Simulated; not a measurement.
# CuAs3 (built on the sites of a database entry of Sb3Au): following an unstable mode, part 2 of 2

Aim: this structure of CuAs3 (built on the sites of a database entry of Sb3Au) is to be tested for unstable modes, and one is followed downhill.

DFT PBEsol, scalar-relativistic, plane waves, PAW.

So far, highest frequency on the path or at a solved wavevector (cm⁻¹): step 2 (phonons on a q mesh) 189. Also lowest frequency on the path (cm⁻¹): step 2 -119.

The structure was built from a prototype and need not be the compound's stable phase.

## Step 6: Relaxing from the distorted cell

Starting from the lowest point found, all atoms and the cell are let go, so that strain and other modes of the same symmetry can join in.

input.yaml

```yaml
crystal:
  lattice:
    - [-2.5894909673, 2.5894909673, 2.5894909673]
    - [2.5894909673, -2.5894909673, 2.5894909673]
    - [5.1789819346, 5.1789819346, 0.0]
  atoms:
    - { symbol: As, position: [0.7577235257, 0.2577235257, 0.25] }
    - { symbol: As, position: [0.2422764743, 0.7422764743, 0.75] }
    - { symbol: As, position: [0.2422764743, 0.7422764743, 0.25] }
    - { symbol: As, position: [0.7577235257, 0.2577235257, 0.75] }
    - { symbol: As, position: [0.5, 0.5, 0.0] }
    - { symbol: As, position: [0.0, 0.0, 0.5] }
    - { symbol: Cu, position: [0.5, 0.5, 0.5] }
    - { symbol: Cu, position: [0.0, 0.0, 0.0] }
kpoints:
  mp_grid: { grid: [8, 8, 4] }
hamiltonian:
  xc: pbesol
scf:
  occupations: { method: methfessel_paxton, width: 0.15 }
output:
  forces: true
  stress: true
  eigenvalues: true
relax:
  adjacent_minimum: "off"
  f_tol: 0.002
  max_steps: 120
  cell: { stress_tol: 0.03 }
```

Started as:

```sh
> dft run input.yaml --threads 8 --pin off --max-ram 14336MiB --backend cpu --events-out ev --progress --plain --runs-dir out
```

Numbers of over 12 decimals in the logs are rounded to 6 here.

Log:

```text
[...]
Crystal: 8 atoms, lattice volume = 138.910 Å³
Basis set: ecut = 420 eV, 2761 PW (Γ), exchange–correlation on 60×60×100 points (8 copies of the dense FFT grid, shifted against one another)
Bands: 77, of which v1, the nominal top of the filled ones, is band 64 counted from 1 (63 counted from 0)
Symmetry: 8 space group operations
[...]
k-points: 63 of 256
[...]
SCF iter   1: F=—  HF=-42054.489035 eV  |F-HF|=—  |Δ(HF+E_count)|=         —  Δρ=6.58e-3  dr2=3.39e-2  ethr=1.77e-3  ⟨swp⟩=5.1  Hψ=15469  notcnv=0  defer=23
[...]
SCF iter   8: F=-42054.482189 eV  HF=-42054.482189 eV  |F-HF|=1.96e-9  |Δ(HF+E_count)|=   5.08e-8  S|Δr|=    0.00e0  Δρ=1.97e-6  dr2=6.93e-9  ethr=7.81e-11  ⟨swp⟩=8.3  Hψ=21141  notcnv=0
SCF 1 converged in 8 iterations: F = -42054.482189 eV  dr2 = 6.93e-9
[...]
relax step   1: F+E_penalty+E_count = -42054.48218891 eV  Δ(F+E_penalty+E_count) = +0.000e0 eV  max|allowed force component| = 1.880e-2 eV/Å  Δτ_max = 0.0000 Å  P = +0.107 GPa  Ω = 138.910 Å³  (8 SCF iters, dr2 threshold 1.00e-7 eV, accepted)
Crystal: 8 atoms, lattice volume = 139.097 Å³
[...]
SCF iter   5: F=-42054.482482 eV  HF=-42054.482482 eV  |F-HF|=2.59e-8  |Δ(HF+E_count)|=   3.07e-8  S|Δr|=    0.00e0  Δρ=2.84e-6  dr2=1.21e-8  ethr=1.93e-10  ⟨swp⟩=4.5  Hψ=17612  notcnv=0
SCF 2 converged in 5 iterations: F = -42054.482482 eV  dr2 = 1.21e-8
relax step   2: F+E_penalty+E_count = -42054.48248166 eV  Δ(F+E_penalty+E_count) = -2.928e-4 eV  max|allowed force component| = 1.949e-2 eV/Å  Δτ_max = 0.0016 Å  P = -0.015 GPa  Ω = 139.097 Å³  energy of the carried Pulay correction = -4.641e-5 eV  (5 SCF iters, dr2 threshold 2.46e-7 eV, accepted)
Crystal: 8 atoms, lattice volume = 139.133 Å³
[...]
SCF iter   6: F=-42054.482712 eV  HF=-42054.482712 eV  |F-HF|=1.35e-8  |Δ(HF+E_count)|=   4.35e-9  S|Δr|=    0.00e0  Δρ=3.24e-6  dr2=1.05e-8  ethr=1.85e-11  ⟨swp⟩=4.0  Hψ=16880  notcnv=0
SCF 3 converged in 6 iterations: F = -42054.482712 eV  dr2 = 1.05e-8
relax step   3: F+E_penalty+E_count = -42054.48271172 eV  Δ(F+E_penalty+E_count) = -2.301e-4 eV  max|allowed force component| = 3.360e-4 eV/Å  Δτ_max = 0.0052 Å  P = +0.015 GPa  Ω = 139.133 Å³  energy of the carried Pulay correction = -5.526e-5 eV  (6 SCF iters, dr2 threshold 2.37e-8 eV, accepted)
[...]
SCF iter   6: F=-42054.482756 eV  HF=-42054.482756 eV  |F-HF|=1.46e-11  |Δ(HF+E_count)|=  2.91e-11  S|Δr|=    0.00e0  Δρ=4.69e-8  dr2=3.16e-12  ethr=1.00e-12  ⟨swp⟩=5.0  Hψ=20780  notcnv=0
SCF 4 converged in 6 iterations: F = -42054.482756 eV  dr2 = 3.16e-12
[...]
relax step   4: F+E_penalty+E_count = -42054.48275638 eV  Δ(F+E_penalty+E_count) = -4.467e-5 eV  max|allowed force component| = 3.302e-4 eV/Å  Δτ_max = 0.0000 Å  P = +0.016 GPa  Ω = 139.133 Å³  stress off target by 2.70e-2 GPa  SCF on the basis re-selected at this cell (its energy is not comparable with the rows above)  (6 SCF iters)
basis re-selected at this cell: Δ(F+E_penalty+E_count) = -4.467e-5 eV, ΔP = +0.000 GPa vs the last step (what re-selecting the basis moved, of the pressure what is left beyond the Pulay correction that the steps carried, after the strain that the cell walked since its last selection, with what the two solves' SCF thresholds leave and, on support functions, any second-order correction that the steps lacked; it is no m [...]
SCF converged after 6 iterations
[...]
Free energy (F): -42054.482756 eV
[...]
Internal energy: -42054.485654 eV  (E = F + TS)
E sigma→0 (E₀):  -42054.483481 eV
Entropy (-TS):   0.002898 eV (0.362 meV/atom)
Fermi energy:    12.625314 eV
[...]
--- Forces (eV/Å), atoms counted from 1 ---
  atom   1  As     0.00000000    -0.00000000     0.00033018
  atom   2  As     0.00000000    -0.00000000    -0.00033018
  atom   3  As    -0.00000000     0.00000000    -0.00033018
  atom   4  As     0.00000000     0.00000000     0.00033018
  atom   5  As     0.00000000     0.00000000     0.00000000
  atom   6  As     0.00000000     0.00000000     0.00000000
  atom   7  Cu     0.00000000     0.00000000     0.00000000
  atom   8  Cu     0.00000000     0.00000000    -0.00000000
  max |Σ_I F_I| component: 4.34e-19 eV/Å
--- Stress (GPa, compression-positive) ---
        0.025116       0.001873       0.000000
        0.001873       0.025116       0.000000
       -0.000000       0.000000      -0.003691
  P = ⅓ Tr σ = 0.0155 GPa (0.155 kbar)
--- Band table (eV; the first three rows and the last of 63) ---
  k-point 0: bands = [... 60 lower, 10.7915, 10.8108, 10.8292, 11.9906, 12.6282, 12.8335, 13.5405, 14.0493, ... 9 higher]
  k-point 1: bands = [... 60 lower, 10.4858, 10.6304, 10.8598, 11.5386, 11.8339, 13.9432, 14.3284, 14.6475, ... 9 higher]
  k-point 2: bands = [... 60 lower, 10.3547, 10.3547, 10.8005, 10.8005, 12.8024, 12.8024, 15.5880, 15.5880, ... 9 higher]
  k-point 62: bands = [... 60 lower, 10.6545, 10.6545, 11.5503, 11.5503, 13.7015, 13.7015, 17.0996, 17.0996, ... 9 higher]
--- Relaxed structure (3 steps of the walk, 3 accepted, 1 SCFs on fresh bases) ---
  F+E_penalty+E_count = -42054.48275638 eV   max|allowed force component| = 3.302e-4 eV/Å   (the final SCF, on the basis selected at the relaxed cell)
  cell:  # Å, volume = 139.1327 Å³
    - [-2.586329, 2.586329, 2.595468]
    - [2.586329, -2.586329, 2.595468]
    - [5.181671, 5.181671, 0.0]
  atoms:
    - { symbol: As, position: [0.759030, 0.259030, 0.25] }
    - { symbol: As, position: [0.240970, 0.740970, 0.750000] }
    - { symbol: As, position: [0.240970, 0.740970, 0.25] }
    - { symbol: As, position: [0.759030, 0.259030, 0.750000] }
    - { symbol: As, position: [0.500000, 0.500000, 0] }
    - { symbol: As, position: [0, 0, 0.5] }
    - { symbol: Cu, position: [0.500000, 0.500000, 0.5] }
    - { symbol: Cu, position: [0, 0, 0] }
```

Run time: 21 s. Hardware: 8 threads of Arm Neoverse V2, shared host; peak memory 1.1 GiB; 2.7 min of CPU time.

Relaxation path:

```
step  energy less that of the first step (eV)  largest force component (eV/Å)  pressure (GPa)  volume (Å³)
   1                                   0.0000                          0.0188            0.11       138.91
   2                                  -0.0003                          0.0195           -0.01       139.10
   3                                  -0.0005                          0.0003            0.02       139.13
  4*                                  -0.0006                          0.0003            0.02       139.13
```

Relaxation steps marked * repeat the geometry before them on a plane-wave basis chosen anew for their cell, so energy and pressure can jump there.

Forces are held to the 8 operations that the run works with; a distortion that breaks them can't arise in this run.

| conventional cell, symmetrised | before | after | change |
| --- | --- | --- | --- |
| a (Å) | 5.179 | 5.191 | +0.2 % |
| b (Å) | 7.324 | 7.315 | -0.1 % |
| c (Å) | 7.324 | 7.328 | +0.1 % |
| volume (Å³/atom) | 17.36 | 17.39 | +0.2 % |

Final coordinates:

```cif
data_structure
_symmetry_space_group_name_H-M 'P 1'
_symmetry_Int_Tables_number 1
_cell_length_a 4.4849
_cell_length_b 4.4849
_cell_length_c 7.3280
_cell_angle_alpha 90.000
_cell_angle_beta 90.000
_cell_angle_gamma 109.281
_cell_volume 139.13
loop_
_atom_site_label
_atom_site_type_symbol
_atom_site_fract_x
_atom_site_fract_y
_atom_site_fract_z
_atom_site_occupancy
As1 As 0.75903 0.25903 0.25000 1
As2 As 0.24097 0.74097 0.75000 1
As3 As 0.24097 0.74097 0.25000 1
As4 As 0.75903 0.25903 0.75000 1
As5 As 0.50000 0.50000 0.00000 1
As6 As 0.00000 0.00000 0.50000 1
Cu7 Cu 0.50000 0.50000 0.50000 1
Cu8 Cu 0.00000 0.00000 0.00000 1
```

This step gave:

```
pressure        : 0.01551 GPa
volume per atom : 17.39 Å³
```

The distorted start has space group Cccm; the relaxation ends in Cccm.

## Step 7: The new phase in its own primitive cell

The relaxed structure is symmetrised, reduced to its primitive cell and relaxed tightly, as its phonons need.

input.yaml, the sections that differ from step 6:

```yaml
crystal:
  lattice:
    - [2.5954679507, -3.6576217801, 0.0]
    - [2.5954679507, 3.6576217801, 0.0]
    - [0.0, 0.0, 7.3279888778]
  atoms:
    - { symbol: As, position: [0.2590302462, 0.2590302462, 0.75] }
    - { symbol: As, position: [0.7409697538, 0.7409697538, 0.25] }
    - { symbol: As, position: [0.7409697538, 0.7409697538, 0.75] }
    - { symbol: As, position: [0.2590302462, 0.2590302462, 0.25] }
    - { symbol: As, position: [0.5, 0.0, 0.0] }
    - { symbol: As, position: [0.0, 0.5, 0.5] }
    - { symbol: Cu, position: [0.5, 0.0, 0.5] }
    - { symbol: Cu, position: [0.0, 0.5, 0.0] }
relax:
  adjacent_minimum: "off"
  f_tol: 0.001
  max_steps: 60
  cell: { stress_tol: 0.01 }
# kpoints, hamiltonian, scf, output: as in step 6
```

Log:

```text
[...]
Crystal: 8 atoms, lattice volume = 139.133 Å³
Basis set: ecut = 420 eV, 2761 PW (Γ), exchange–correlation on 60×60×100 points (8 copies of the dense FFT grid, shifted against one another)
Bands: 77, of which v1, the nominal top of the filled ones, is band 64 counted from 1 (63 counted from 0)
Symmetry: 8 space group operations
[...]
k-points: 63 of 256
[...]
atoms:
    - { symbol: As, position: [0.259032, 0.259032, 0.750000] }
    - { symbol: As, position: [0.740968, 0.740968, 0.25] }
    - { symbol: As, position: [0.740968, 0.740968, 0.750000] }
    - { symbol: As, position: [0.259032, 0.259032, 0.25] }
    - { symbol: As, position: [0.5, 5.551115123125783e-17, 0.0] }
    - { symbol: As, position: [5.551115123125783e-17, 0.5, 0.5] }
    - { symbol: Cu, position: [0.5, 5.551115123125783e-17, 0.5] }
    - { symbol: Cu, position: [5.551115123125783e-17, 0.5, 0.0] }
[key lines of the parts left out:]
SCF converged after 6 iterations
Free energy (F): -42054.482760 eV
Fermi energy:    12.622043 eV
P = ⅓ Tr σ = -0.0012 GPa (-0.012 kbar)
```

It took 16 s on 8 threads; peak memory 1 GiB.

Little changed from the start: no atom moved by 0.005 Å and no cell edge by 0.1 %.

This step gave:

```yaml
pressure: -0.001199 GPa
```

The largest force component left is 0.34 meV/Å and the pressure is -0.001 GPa, within the tolerances set. The cell now holds 17.39 Å³/atom.

## Step 8: Modes of the new phase, k-mesh 8×8×4

A relaxed structure may still be a saddle point, so its zone-centre modes are computed. No field response is asked, since the mesh shows no gap.

input.yaml

```yaml
crystal:
  lattice:
    - [2.5954359101, -3.6578381375, 0.0]
    - [2.5954359101, 3.6578381375, 0.0]
    - [0.0, 0.0, 7.3289199616]
  atoms:
    - { symbol: As, position: [0.2590320049, 0.2590320049, 0.75] }
    - { symbol: As, position: [0.7409679951, 0.7409679951, 0.25] }
    - { symbol: As, position: [0.7409679951, 0.7409679951, 0.75] }
    - { symbol: As, position: [0.2590320049, 0.2590320049, 0.25] }
    - { symbol: As, position: [0.5, 0.0, 0.0] }
    - { symbol: As, position: [0.0, 0.5, 0.5] }
    - { symbol: Cu, position: [0.5, 0.0, 0.5] }
    - { symbol: Cu, position: [0.0, 0.5, 0.0] }
kpoints:
  mp_grid: { grid: [8, 8, 4] }
hamiltonian:
  xc: pbesol
scf:
  occupations: { method: methfessel_paxton, width: 0.15 }
output:
  eigenvalues: true
phonons:
  method: dfpt
```

Log:

```text
[...]
Crystal: 8 atoms, lattice volume = 139.157 Å³
Basis set: ecut = 420 eV, 2761 PW (Γ), exchange–correlation on 60×60×100 points (8 copies of the dense FFT grid, shifted against one another)
Bands: 77, of which v1, the nominal top of the filled ones, is band 64 counted from 1 (63 counted from 0)
Symmetry: 8 space group operations
k-points: 132 of 256 (irreducible under 1 space group operation, time reversal used)
[...]
SCF iter   1: F=—  HF=-42054.489691 eV  |F-HF|=—  |Δ(HF+E_count)|=         —  Δρ=6.65e-3  dr2=3.46e-2  ethr=1.77e-3  ⟨swp⟩=5.1  Hψ=32497  notcnv=0  defer=38
[...]
SCF iter  12: F=-42054.482760 eV  HF=-42054.482760 eV  |F-HF|=7.28e-12  |Δ(HF+E_count)|=  7.28e-12  S|Δr|=    0.00e0  Δρ=5.04e-8  dr2=4.78e-12  ethr=1.00e-12  ⟨swp⟩=9.3  Hψ=51622  notcnv=0
SCF 1 converged in 12 iterations: F = -42054.482760 eV  dr2 = 4.78e-12
[...]
DFPT response loops at Γ: preconditioner auto → Kerker (q_TF=auto, 2.691 Å⁻¹) (partly filled bands, converged f_vac=0.000); β = 1.00, the filter's whole step (`scf.mixing.beta` (0.50) is not read by the response loops under this deck's `scf.mixing.preconditioner`; to damp them name `kerker` or `kerker_dos`, under which they read `scf.mixing.beta`, and type it under 1.00, their step now; both keys bind the ground state too); Broyden in place of MSR1
SCF converged after 12 iterations
[...]
Free energy (F): -42054.482760 eV
[...]
Internal energy: -42054.485680 eV  (E = F + TS)
E sigma→0 (E₀):  -42054.483490 eV
Entropy (-TS):   0.002921 eV (0.365 meV/atom)
Fermi energy:    12.622042 eV
Step filling:    the computed levels leave a gap of 0.0000 eV = 0.0 smearing widths at the electron count; against every level under it full and every level over it empty, smearing changes F+E_penalty+E_count by +0.620 meV and its σ→0 estimate by -0.110 meV
[...]
--- Band table (eV; the first three rows and the last of 132) ---
  k-point 0: bands = [... 60 lower, 10.7887, 10.8079, 10.8269, 11.9873, 12.6247, 12.8301, 13.5370, 14.0452, ... 9 higher]
  k-point 1: bands = [... 60 lower, 10.4830, 10.6277, 10.8570, 11.5360, 11.8304, 13.9393, 14.3249, 14.6441, ... 9 higher]
  k-point 2: bands = [... 60 lower, 10.3521, 10.3521, 10.7973, 10.7973, 12.7992, 12.7992, 15.5846, 15.5846, ... 9 higher]
  k-point 131: bands = [... 60 lower, 10.6519, 10.6519, 11.5468, 11.5468, 13.6988, 13.6988, 17.0947, 17.0947, ... 9 higher]
--- Phonons (Γ-DFPT): 9 representative perturbations + reference, on 132 of 256 k-points (Σ response iterations 33) ---
  k mesh reduced under 1 symmetry operation, with k and −k counted as one. Each operation leaves every solved perturbation unchanged. A smaller set is not used because it would not reduce the number of displacements times k-points to solve
  ASR residual: 7.643e-5 → 0.000e0 eV/Å²; symmetrization residual: 5.766e-5 eV/Å²
  ASR residual per site (eV/Å²): 5.12e-5 5.12e-5 5.12e-5 5.12e-5 7.64e-5 7.64e-5 5.34e-5 5.34e-5
  Γ frequencies (cm⁻¹): -62.32 -51.55 -37.87 0.00 0.00 0.00 63.76 81.70 84.69 85.75 86.27 86.33 102.96 129.23 130.74 133.30 141.26 144.01 144.19 145.44 156.95 176.86 178.42 182.19
  non-analytic LO–TO correction: not included (Born effective charges unavailable; polar crystals: no LO–TO splitting at Γ)
```

The job ended after 4.4 min (8 threads; peak memory 4.4 GiB; 34 min of CPU time).

This step gave:

```yaml
sum_rule_residual_before_enforcement: 7.64e-5 eV/Å²
point_group: mmm
highest_optical_mode_at_the_zone_centre_no_lo_to_term: 182.2 cm⁻¹
lowest_optical_zone_centre_mode: -62.32 cm⁻¹
```

Patterns of degenerate modes are one choice out of their space. Modes at Γ, with each element's share of the kinetic energy (negative means imaginary):

```csv
mode,frequency (cm⁻¹),symmetry,As %,Cu %
1,-62.3,B2u,100,0
2,-51.5,B1u,100,0
3,-37.9,B2g,100,0
4,0.0,acoustic,78,22
5,0.0,acoustic,78,22
6,0.0,acoustic,78,22
7,63.8,B3g,100,0
8,81.7,B2u,75,25
9,84.7,B2u,82,18
10,85.8,B3u,91,9
11,86.3,not assigned,90,10
12,86.3,not assigned,100,0
13,103.0,Au,100,0
14,129.2,B3u,7,93
15,130.7,Au,3,97
16,133.3,Ag,100,0
17,141.3,B2u,32,68
18,144.0,B1u,32,68
19,144.2,B3u,30,70
20,145.4,B2u,33,67
21,156.9,B2g,100,0
22,176.9,Au,98,2
23,178.4,B1g,100,0
24,182.2,B3u,94,6
```

Displacements in mode 1 (-62.3 cm⁻¹), the largest set to 1:
```
As1  0.00 -0.51  0.51
As2  0.00 -0.51  0.51
As3  0.00 -0.51 -0.51
As4  0.00 -0.51 -0.51
As5  0.04  1.00  0.00
As6 -0.04  1.00  0.00
Cu7 -0.09  0.03  0.00
Cu8  0.09  0.03  0.00
```

Displacements in mode 23 (178.4 cm⁻¹), the largest set to 1:
```
As1  0.00 -0.84  1.00
As2  0.00  0.84 -1.00
As3  0.00  0.84  1.00
As4  0.00 -0.84 -1.00
As5  0.00  0.00  0.00
As6  0.00  0.00  0.00
Cu7  0.00  0.00  0.00
Cu8  0.00  0.00  0.00
```

Before it was imposed, the acoustic sum rule was missed by 7.6e-5 eV/Å². Small misses are needed for a sound result but don't prove that mesh and cutoff are converged. The lowest optical mode is imaginary, 62.3i cm⁻¹, so the energy falls along it.

## Step 9: Summary of results

- unstable mode of the parent: q = (0, 0, -0.5), 119i cm⁻¹
- depth at the lowest point sampled: 1.11 meV/atom
- largest atomic shift at that point: 0.04 Å
- space group reached (within 0.01 Å): Cccm
- energy gained over the parent (first relaxation, on the mesh of the frozen mode): 1.19 meV/atom
- volume per atom, phase reached: 17.4 Å³
- lowest optical zone-centre mode, phase reached: -62.3 cm⁻¹
- highest optical mode at the zone centre (no LO-TO term), phase reached: 182 cm⁻¹

In words: Along this mode the structure falls into Cccm, 1.19 meV/atom below the parent. At the parent's cell the well is 1.114 meV/atom deep on the steps tried, with its lowest point at a shift of 0.04 Å. Relaxing atoms and cell changes the gain by +0.07 meV/atom against the lowest step (energies at zero smearing). The new phase still has an imaginary mode at the zone centre of its cell, so it is a saddle point on the way to a lower structure. Of the 4 patterns followed to their end from this parent, this one ends 0.422 meV/atom above the lowest, Fmm2. Another end point lies within 1 meV/atom; how such a difference moves with mesh and cutoff was not tested. Each path keeps the symmetry of its pattern, so a lower phase may lie along a pattern not tried. The q mesh stands for a supercell only 9.0 Å across, so branches between the solved wavevectors are rough. With no gap, or one that is small against the smearing, the frequencies hang on the k mesh and the smearing, most of all near Kohn anomalies. The starting cell was built on a prototype and not taken from a measurement, so the phase need not exist.

[Logs are printed without paths, hosts, clocks, repeated set-up lines and the standing remarks that a program may print on its own settings, such as how far it seeks lower states.]

[Hosts, paths, dates, database ids (printed as entryN), source tags and the programs' standing remarks are cut or masked in the printed files.]
